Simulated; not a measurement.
## Ag chain started as a dimerised line: one chain at several levels of theory

Aim: how far do the period, the moment and the conductance of the Ag chain started as a dimerised line depend on the functional, the datasets and spin-orbit coupling, and at what cost?

Method: DFT PBE, plane waves, PAW; relaxation of a chain's period, in the first sound run; inputs show where later runs differ.

## 1. Starting point

The cell holds 2 atoms: 2 Ag. Its edges and angles: a = 7.500 Å, b = 7.500 Å, c = 5.510 Å, α = 90.0°, β = 90.0°, γ = 90.0°. Vacuum lies along a and b. The structure's axis is c.

## 2. Relaxation of atoms and period, level PBE, cutoff 420 eV

Band widths follow the bond lengths, so the chain is relaxed first. The atoms and the third cell vector are free; the box across stays fixed as vacuum. Moments are seeded so that a magnetic state can form if it lies lower. A Fermi-Dirac smearing is set since the result may be a metal. The pressure printed is a third of the stress's trace over the whole box, vacuum included; only the stress along the axis is relaxed.

File input.yaml:

```yaml
crystal:
  lattice:
    - [7.5, 0.0, 0.0]
    - [0.0, 7.5, 0.0]
    - [0.0, 0.0, 5.51]
  atoms:
    - { symbol: Ag, position: [0.5, 0.5, 0.0], spin: 0.5 }
    - { symbol: Ag, position: [0.5, 0.5, 0.45], spin: 0.5 }
magnetization:
  spin_polarized: true
kpoints:
  mp_grid: { grid: [1, 1, 15] }
scf:
  occupations: { method: fermi_dirac, width: 0.05 }
hamiltonian:
  xc: pbe
relax:
  cell: { fix: [a, b, alpha, beta, gamma] }
  max_steps: 60
```

Command:

```sh
> dft run input.yaml --threads 4 --pin off --max-ram 8192MiB --backend cpu --events-out ev --progress --plain --runs-dir out
```

Numbers of over 12 decimals in the logs are rounded to 6 here.

Output:

```text
Engine: dft, x86_64-unknown-linux-gnu
Pseudopotentials: kind: paw
Pseudopotential: Ag, paw, valence charge 19, recommended cutoff 420 eV (normal), Ag.paw
Functional definition: PBE
  parameter kappa = 0.804
  parameter beta = 0.066725
  exchange = pbe_x(kappa = kappa, mu = beta*pi^2/3)
  correlation = pbe_c(beta = beta)
Crystal: 2 atoms, lattice volume = 309.938 Å³
Basis set: ecut = 420 eV, 6107 PW (Γ), exchange–correlation on 108×108×80 points (8 copies of the dense FFT grid, shifted against one another)
Bands: 24, of which v1, the nominal top of the filled ones, is band 19 counted from 1 (18 counted from 0)
Symmetry: 16 space group operations
Space group: P4/mmm (ITA 123), of the structure as read, at distance tolerance 6.8e-5 Å
Magnetic group: BNS 123.339 (UNI 999), of the structure as read, at distance tolerance 6.8e-5 Å
k-points: 8 of 15
Non-local potential: Ag, projectors of the file, l = 0: 3, l = 1: 2, l = 2: 2, l = 3: 1
PAW form: soft (Blöchl's): semilocal exchange-correlation on the pseudo side does not see the compensation charge
PAW one-centre angular grid: Ag, 590 points (default); XC on 64 Gauss nodes
Initial density: superposition of atomic densities (neutral atoms: chi_scale 0, normalization atom)
Starting moments: Σ|m| = 1 μB on 2 of 2 sites
Initial wavefunctions: pseudopotential atomic-orbital guess
Functional: x = pbe(κ = 0.804, μ = 0.219515), c = pbe(β = 0.066725)
iter 1 solved again at ethr=8.83e-4 eV; its pass at ethr=3.10e-3 eV (dr2=3.36e-1 eV) is discarded
SCF iter   1: F=—  HF=-15178.243797 eV  |F-HF|=—  |Δ(HF+E_count)|=         —  Δρ=1.40e-2 (↑1.40e-2 ↓9.47e-3)  dr2=3.53e-1  dr2_m=3.61e-1  M=0.001 μB ∫|m|=0.091 μB  β_m=0.30  ethr=8.83e-4  ⟨swp⟩=1.0  Hψ=2179  notcnv=0
preconditioner: auto → Resta (q_TF=auto, 1.923 Å⁻¹)  ε∞=3.3  [insulator: Δε(μ)=0.575 eV  Ē_g=6.549 eV  σ=0.050 eV  W_gap=0.99  n_scr=38 (ndim 8)  ℏωp=9.9 eV  f_vac=0.722  D(μ)=0.02/eV (n_scr^D=0)  ε∞_Penn≈3.3  vacuum switching on, ρ_ref=3.1e-3 e/Å³]
spin=Collinear: Resta preconditioning applied to the charge; magnetization (m = ρ↑ − ρ↓) channel mixes plain (no charge-response kernel on spin).
SCF iter   2: F=—  HF=-15178.215614 eV  |F-HF|=—  |Δ(HF+E_count)|=   2.82e-2  Δρ=9.10e-3 (↑9.10e-3 ↓7.56e-3)  dr2=8.10e-2  dr2_m=1.88e-1  M=0.001 μB ∫|m|=0.062 μB  β_m=0.30  ethr=8.83e-4  ⟨swp⟩=2.4  Hψ=541  notcnv=0
SCF iter   3: F=—  HF=-15178.223037 eV  |F-HF|=—  |Δ(HF+E_count)|=   7.42e-3  Δρ=6.08e-3 (↑5.63e-3 ↓6.08e-3)  dr2=4.78e-3  dr2_m=9.56e-2  M=0.002 μB ∫|m|=0.048 μB  β_m=0.30  ethr=2.13e-4  ⟨swp⟩=2.1  Hψ=708  notcnv=0  defer=5
SCF iter   4: F=—  HF=-15178.233609 eV  |F-HF|=—  |Δ(HF+E_count)|=   1.06e-2  Δρ=4.31e-3 (↑4.31e-3 ↓4.05e-3)  dr2=1.94e-3  dr2_m=4.93e-2  M=0.001 μB ∫|m|=0.036 μB  β_m=0.30  ethr=1.26e-5  ⟨swp⟩=2.0  Hψ=670  notcnv=0  defer=5
SCF iter   5: F=—  HF=-15178.238983 eV  |F-HF|=—  |Δ(HF+E_count)|=   5.37e-3  Δρ=3.02e-3 (↑2.98e-3 ↓3.02e-3)  dr2=2.50e-4  dr2_m=2.55e-2  M=0.001 μB ∫|m|=0.027 μB  β_m=0.30  ethr=5.10e-6  ⟨swp⟩=2.0  Hψ=651  notcnv=0  defer=5
SCF iter   6: F=—  HF=-15178.241602 eV  |F-HF|=—  |Δ(HF+E_count)|=   2.62e-3  Δρ=2.16e-3 (↑2.16e-3 ↓2.15e-3)  dr2=5.12e-5  dr2_m=1.32e-2  M=0.000 μB ∫|m|=0.020 μB  β_m=0.30  ethr=6.57e-7  ⟨swp⟩=2.0  Hψ=549  notcnv=0  defer=5
SCF iter   7: F=—  HF=-15178.242781 eV  |F-HF|=—  |Δ(HF+E_count)|=   1.18e-3  Δρ=1.56e-3 (↑1.56e-3 ↓1.55e-3)  dr2=3.43e-6  dr2_m=6.87e-3  M=0.000 μB ∫|m|=0.015 μB  β_m=0.30  ethr=1.35e-7  ⟨swp⟩=2.0  Hψ=586  notcnv=0  defer=5
Mixer restart at iter 7: flushing history
spin-set hold released at iteration 7 (site moments contracting): the magnetisation degrees of freedom join the quasi-Newton model from the next iteration; the mixer history was flushed
SCF iter   8: F=—  HF=-15178.243480 eV  |F-HF|=—  |Δ(HF+E_count)|=   6.99e-4  Δρ=1.12e-3 (↑1.12e-3 ↓1.12e-3)  dr2=1.22e-6  dr2_m=3.58e-3  M=0.000 μB ∫|m|=0.012 μB  β_m=0.65  ethr=9.04e-9  ⟨swp⟩=2.6  Hψ=752  notcnv=0  defer=5
SCF iter   9: F=—  HF=-15178.244230 eV  |F-HF|=—  |Δ(HF+E_count)|=   7.50e-4  Δρ=1.82e-5 (↑1.82e-5 ↓1.63e-5)  dr2=3.93e-7  dr2_m=8.05e-7  M=-0.000 μB ∫|m|=0.001 μB  β_m=0.73  ethr=3.21e-9  ⟨swp⟩=3.1  Hψ=859  notcnv=0  defer=5
SCF iter  10: F=—  HF=-15178.244176 eV  |F-HF|=—  |Δ(HF+E_count)|=   5.43e-5  Δρ=7.13e-6 (↑6.35e-6 ↓7.13e-6)  dr2=1.42e-7  dr2_m=1.14e-7  M=-0.000 μB ∫|m|=0.000 μB  β_m=0.79  ethr=1.03e-9  ⟨swp⟩=2.2  Hψ=638  notcnv=0  defer=5
SCF iter  11: F=—  HF=-15178.244176 eV  |F-HF|=—  |Δ(HF+E_count)|=   1.99e-7  Δρ=2.74e-6 (↑2.74e-6 ↓2.26e-6)  dr2=4.18e-8  dr2_m=1.34e-8  M=-0.000 μB ∫|m|=0.000 μB  β_m=0.78  ethr=2.63e-10  ⟨swp⟩=4.1  Hψ=1227  notcnv=0
SCF iter  12: F=—  HF=-15178.244176 eV  |F-HF|=—  |Δ(HF+E_count)|=   1.93e-8  Δρ=4.07e-7 (↑3.28e-7 ↓4.07e-7)  dr2=3.91e-10  dr2_m=3.45e-10  M=-0.000 μB ∫|m|=0.000 μB  β_m=0.89  ethr=1.10e-10  ⟨swp⟩=3.8  Hψ=1086  notcnv=0
SCF iter  13: F=—  HF=-15178.244176 eV  |F-HF|=—  |Δ(HF+E_count)|=   1.80e-9  Δρ=2.42e-7 (↑2.42e-7 ↓2.23e-7)  dr2=3.34e-10  dr2_m=7.09e-11  M=-0.000 μB ∫|m|=0.000 μB  β_m=0.83  ethr=1.03e-12  ⟨swp⟩=3.0  Hψ=907  notcnv=0
SCF iter  14: F=-15178.244176 eV  HF=-15178.244176 eV  |F-HF|=2.36e-11  |Δ(HF+E_count)|=  2.69e-10  Δρ=8.93e-8 (↑8.93e-8 ↓7.43e-8)  dr2=2.55e-11  dr2_m=1.26e-11  M=-0.000 μB ∫|m|=0.000 μB  ethr=1.00e-12  ⟨swp⟩=2.8  Hψ=838  notcnv=0
WARN: the starting moments were not kept: the SCF closed with an absolute magnetisation of 1.3e-5 μB, where they sum to 1 μB in size (2 sites). That is at most 0.1 of that sum. Measured as dr2_m measures the in/out step, that magnetisation stands 1.1e-11 eV from none, at or under the dr2_threshold of 1.0e-7 eV: it is no larger than a step whose dr2_m would equal this threshold. The system may hold no moment; this SCF [...]
SCF 1 converged in 14 iterations: F = -15178.244176 eV  dr2 = 2.55e-11
  greatest PAW one-centre occupation: 1.000 electrons in one spin orbital (limit 2), on the Ag atom at site 1 (counted from 0), in its partial waves of l = 0
relax step   1: F+E_penalty+E_count = -15178.24417589 eV  Δ(F+E_penalty+E_count) = +0.000e0 eV  max|allowed force component| = 1.380e0 eV/Å  Δτ_max = 0.0000 Å  P = +0.057 GPa  Ω = 309.938 Å³  fix = [a, b, alpha, beta, gamma]  reactions: a -0.139, b -0.139 GPa  (14 SCF iters, dr2 threshold 1.00e-7 eV, accepted)
Crystal: 2 atoms, lattice volume = 297.847 Å³
Basis set: ecut = 420 eV, 5833 PW (Γ), exchange–correlation on 108×108×80 points (8 copies of the dense FFT grid, shifted against one another)
Initial density: handed on by an earlier stage of this run
[...]
SCF iter   4: F=—  HF=-15178.438189 eV  |F-HF|=—  |Δ(HF+E_count)|=   3.12e-6  Δρ=7.50e-6 (↑7.50e-6 ↓6.89e-6)  dr2=5.26e-7  dr2_m=1.46e-8  M=-0.000 μB ∫|m|=0.000 μB  β_m=0.54  ethr=5.26e-10  ⟨swp⟩=4.7  Hψ=1295  notcnv=0
iter 5 did not close the SCF: its close was put off for a magnetic moment that had not settled (scf_convergence_deferred on its scf_iter line)
SCF iter   5: F=-15178.438189 eV  HF=-15178.438189 eV  |F-HF|=1.88e-8  |Δ(HF+E_count)|=   1.02e-7  Δρ=2.17e-6 (↑1.97e-6 ↓2.17e-6)  dr2=3.60e-8  dr2_m=6.34e-9  M=-0.000 μB ∫|m|=0.000 μB  β_m=0.69  ethr=5.26e-10  ⟨swp⟩=4.1  Hψ=1219  notcnv=0
iter 6 did not close the SCF: its close was put off for a magnetic moment that had not settled (scf_convergence_deferred on its scf_iter line)
SCF iter   6: F=-15178.438189 eV  HF=-15178.438189 eV  |F-HF|=6.33e-9  |Δ(HF+E_count)|=   3.00e-8  Δρ=1.04e-6 (↑1.04e-6 ↓9.91e-7)  dr2=5.95e-9  dr2_m=2.02e-9  M=0.000 μB ∫|m|=0.000 μB  β_m=0.83  ethr=9.48e-11  ⟨swp⟩=1.7  Hψ=1088  notcnv=0
iter 7 did not close the SCF: its close was put off for a magnetic moment that had not settled (scf_convergence_deferred on its scf_iter line)
SCF iter   7: F=-15178.438189 eV  HF=-15178.438189 eV  |F-HF|=9.55e-10  |Δ(HF+E_count)|=   1.27e-8  Δρ=4.37e-7 (↑4.37e-7 ↓4.19e-7)  dr2=3.92e-10  dr2_m=3.53e-10  M=-0.000 μB ∫|m|=0.000 μB  β_m=0.91  ethr=1.57e-11  ⟨swp⟩=1.2  Hψ=1014  notcnv=0
SCF iter   8: F=-15178.438189 eV  HF=-15178.438189 eV  |F-HF|=1.95e-10  |Δ(HF+E_count)|=   2.46e-9  Δρ=1.62e-7 (↑1.62e-7 ↓1.36e-7)  dr2=2.10e-11  dr2_m=5.85e-11  M=0.000 μB ∫|m|=0.000 μB  ethr=1.03e-12  ⟨swp⟩=1.0  Hψ=1201  notcnv=0
the starting moments were not kept: the SCF closed with an absolute magnetisation of 5.2e-5 μB, where they sum to 1 μB in size (2 sites). That is at most 0.1 of that sum. Measured as dr2_m measures the in/out step, that magnetisation stands 1.4e-10 eV from none, at or under the dr2_threshold of 2.0e-7 eV: it is no larger than a step whose dr2_m would equal this threshold.
SCF 3 converged in 8 iterations: F = -15178.438189 eV  dr2 = 2.10e-11
relax step   3: F+E_penalty+E_count = -15178.43818921 eV  Δ(F+E_penalty+E_count) = -5.208e-4 eV  max|allowed force component| = 1.019e-3 eV/Å  Δτ_max = 0.0051 Å  P = -0.101 GPa  Ω = 298.907 Å³  energy of the carried Pulay correction = +6.544e-4 eV  fix = [a, b, alpha, beta, gamma]  reactions: a -0.140, b -0.140 GPa  (8 SCF iters, dr2 threshold 2.00e-7 eV, accepted)
Basis set: ecut = 420 eV, 5913 PW (Γ), exchange–correlation on 108×108×72 points (8 copies of the dense FFT grid, shifted against one another)
Initial wavefunctions: pseudopotential atomic-orbital guess (no wavefunctions were taken with the density)
iter 1 solved again at ethr=2.18e-7 eV; its pass at ethr=3.10e-3 eV (dr2=8.27e-5 eV) is discarded
SCF iter   1: F=—  HF=-15178.437571 eV  |F-HF|=—  |Δ(HF+E_count)|=         —  Δρ=2.53e-5 (↑2.53e-5 ↓2.53e-5)  dr2=1.21e-6  dr2_m=5.88e-11  M=-0.000 μB ∫|m|=0.000 μB  β_m=0.30  ethr=2.18e-7  ⟨swp⟩=3.1  Hψ=2730  notcnv=0
preconditioner: auto → Resta (q_TF=auto, 1.935 Å⁻¹)  ε∞=3.2  [insulator: Δε(μ)=0.334 eV  Ē_g=6.784 eV  σ=0.050 eV  W_gap=0.93  n_scr=38 (ndim 8)  ℏωp=10.1 eV  f_vac=0.729  D(μ)=0.35/eV (n_scr^D=0)  ε∞_Penn≈3.2  vacuum switching on, ρ_ref=3.3e-3 e/Å³]
spin=Collinear: Resta preconditioning applied to the charge; magnetization (m = ρ↑ − ρ↓) channel mixes plain (no charge-response kernel on spin).
SCF iter   2: F=—  HF=-15178.437435 eV  |F-HF|=—  |Δ(HF+E_count)|=   1.36e-4  Δρ=1.70e-5 (↑1.70e-5 ↓1.70e-5)  dr2=4.99e-7  dr2_m=4.57e-11  M=0.000 μB ∫|m|=0.000 μB  β_m=0.51  ethr=3.19e-9  ⟨swp⟩=2.8  Hψ=697  notcnv=0
SCF iter   3: F=—  HF=-15178.437436 eV  |F-HF|=—  |Δ(HF+E_count)|=   7.69e-7  Δρ=4.49e-6 (↑4.49e-6 ↓4.49e-6)  dr2=3.10e-8  dr2_m=2.14e-11  M=0.000 μB ∫|m|=0.000 μB  β_m=0.55  ethr=1.31e-9  ⟨swp⟩=2.0  Hψ=560  notcnv=0
SCF iter   4: F=—  HF=-15178.437436 eV  |F-HF|=—  |Δ(HF+E_count)|=   7.67e-8  Δρ=4.98e-7 (↑4.98e-7 ↓4.98e-7)  dr2=6.77e-10  dr2_m=1.01e-11  M=0.000 μB ∫|m|=0.000 μB  β_m=0.78  ethr=8.17e-11  ⟨swp⟩=2.0  Hψ=679  notcnv=0
SCF iter   5: F=-15178.437436 eV  HF=-15178.437436 eV  |F-HF|=2.18e-11  |Δ(HF+E_count)|=   3.71e-9  Δρ=4.60e-8 (↑3.47e-8 ↓4.60e-8)  dr2=7.50e-12  dr2_m=2.90e-12  M=-0.000 μB ∫|m|=0.000 μB  ethr=1.00e-12  ⟨swp⟩=4.1  Hψ=1896  notcnv=0
the starting moments were not kept: the SCF closed with an absolute magnetisation of 1.1e-5 μB, where they sum to 1 μB in size (2 sites). That is at most 0.1 of that sum. Measured as dr2_m measures the in/out step, that magnetisation stands 7.1e-12 eV from none, at or under the dr2_threshold of 2.0e-11 eV: it is no larger than a step whose dr2_m would equal this threshold.
SCF 4 converged in 5 iterations: F = -15178.437436 eV  dr2 = 7.50e-12
relax step   4: F+E_penalty+E_count = -15178.43743630 eV  Δ(F+E_penalty+E_count) = +7.529e-4 eV  max|allowed force component| = 1.025e-3 eV/Å  Δτ_max = 0.0000 Å  P = -0.100 GPa  Ω = 298.907 Å³  fix = [a, b, alpha, beta, gamma]  reactions: a -0.140, b -0.140 GPa  stress off target by 1.94e-2 GPa on what of the cell is left free  SCF on the basis re-selected at this cell (its energy is not comparable with the rows above)  (5 SCF iters)
basis re-selected at this cell: Δ(F+E_penalty+E_count) = +7.529e-4 eV, ΔP = +0.000 GPa vs the last step (what re-selecting the basis moved, of the pressure what is left beyond the Pulay correction that the steps carried, after the strain that the cell walked since its last selection, with what the two solves' SCF thresholds leave and, on support functions, any second-order correction that the steps lacked; it is no measure of the basis error at this ecutwfc). The dense FFT grid was sized anew with the basis: this SCF ran on 54×54×36 points, the steps before it on 54×54×40, so part of this shift can come from that change (see relax.cell in the input reference). [rest of the remark cut]
SCF converged after 5 iterations
Magnetization: -0.0000 μB (19.0000 up, 19.0000 down)
Absolute magnetization: 0.0000 μB (∫|ρ↑−ρ↓|, with the PAW one-centre terms)
Spin contamination: 0.0000 ħ² per cell (⟨S²⟩ above its minimum at these occupations)
Per-site moments (μB) at R_I (Å): [(1.5168324914327494e-10, 1.095929), (1.5168327876267976e-10, 1.095929)]
Free energy (F): -15178.437436 eV
Harris-Foulkes:  -15178.437436 eV  (|F-HF|=2.18e-11)
Internal energy: -15178.433438 eV  (E = F + TS)
E sigma→0 (E₀):  -15178.435437 eV
Entropy (-TS):   -0.003998 eV (-1.999 meV/atom)
Fermi energy:    -2.612367 eV
--- Per-component energies (eV) ---
  E_band       = -1165.243585
  E_kinetic    = 1056.785968
  E_local      = -12316.266879  (includes V_loc(G=0)·N_el)
  E_nonlocal   = 163.730294
  E_hartree    = 5613.014760
  E_xc         = -365.509991
  E_vxc        = -463.577121  (∫ρ·V_xc dr)
  E_paw        = -7809.058436  (= ΣΔE_a)
  E_vpaw       = -831.946158  (= ΣTr[D̂ρ^β])
  E_aug_tail   = 0.000633  (compensation charges beyond the density's cutoff)
  E_ewald      = -1521.129788
  E_smearing   = -0.003998  (= −TS)
  E_closure    = -0.000000  (closes the sum)
  Σ components = -15178.437436   (vs F -15178.437436, Δ=0.00e0)
--- Forces (eV/Å), atoms counted from 1 ---
  atom   1  Ag     0.00000000    -0.00000000     0.00102518
  atom   2  Ag    -0.00000000     0.00000000    -0.00102518
  max |Σ_I F_I| component: 1.26e-28 eV/Å
--- Stress (GPa, compression-positive) ---
       -0.140484       0.000000      -0.000000
        0.000000      -0.140484       0.000000
       -0.000000       0.000000      -0.019350
  P = ⅓ Tr σ = -0.1001 GPa (-1.001 kbar)
--- Relaxed structure (3 steps of the walk, 3 accepted, 1 SCFs on fresh bases) ---
  F+E_penalty+E_count = -15178.43743630 eV   max|allowed force component| = 1.025e-3 eV/Å   (the final SCF, on the basis selected at the relaxed cell)
  cell:  # Å, volume = 298.9074 Å³
    - [7.5, 0, 0]
    - [0, 7.5, 0]
    - [0, 0, 5.313909]
  atoms:
    - { symbol: Ag, position: [0.5, 0.5, -0.025015] }
    - { symbol: Ag, position: [0.5, 0.5, 0.475015] }
```

The job ended after 8 s (4 threads of Intel Xeon Platinum 8375C at 2.90GHz (Ice Lake), shared host; peak memory 0.66 GiB; 26 s of CPU time).

The steps of the relaxation:

```
step  energy less that of the first step (eV)  largest force component (eV/Å)  pressure (GPa)  volume (Å³)
   1                                   0.0000                          1.3804            0.06       309.94
   2                                  -0.1935                          0.0693           -0.06       297.85
   3                                  -0.1940                          0.0010           -0.10       298.91
  4*                                  -0.1933                          0.0010           -0.10       298.91
```

Relaxation steps marked * repeat the geometry before them on a plane-wave basis chosen anew for their cell, so energy and pressure can jump there.

The run keeps the 16 symmetry operations that it works with, so distortions that break them were not tested.

```csv
cell as run,before,after,change
c (Å),5.510,5.314,-3.6 %
```

The atoms that moved most (Å, along periodic axes as changes of fractional coordinates times the final cell, across vacuum about the mean position):

```csv
atom,dx,dy,dz,length
Ag1,0.000,0.000,-0.133,0.133
Ag2,0.000,0.000,0.133,0.133
```

Final coordinates:

```
Ag
1.0
     7.50000    0.00000    0.00000
     0.00000    7.50000    0.00000
     0.00000    0.00000    5.31391
Ag
2
Direct
  0.50000 0.50000 0.97499
  0.50000 0.50000 0.47501
```

This step gave:

```yaml
energy_at_zero_smearing: -15178.4354 eV
cell_length_along_the_wire: 5.314 Å
```

The cell's length comes to 5.314 Å with no moment. The two atoms stand evenly on a line, so the true period is half of it.

[end of part 1 of 4]

[Logs are printed without paths, hosts, clocks, repeated set-up lines and the standing remarks that a program may print on its own settings, such as how far it seeks lower states.]

[Hosts, paths, dates, database ids (printed as entryN), source tags and the programs' standing remarks are cut or masked in the printed files.]
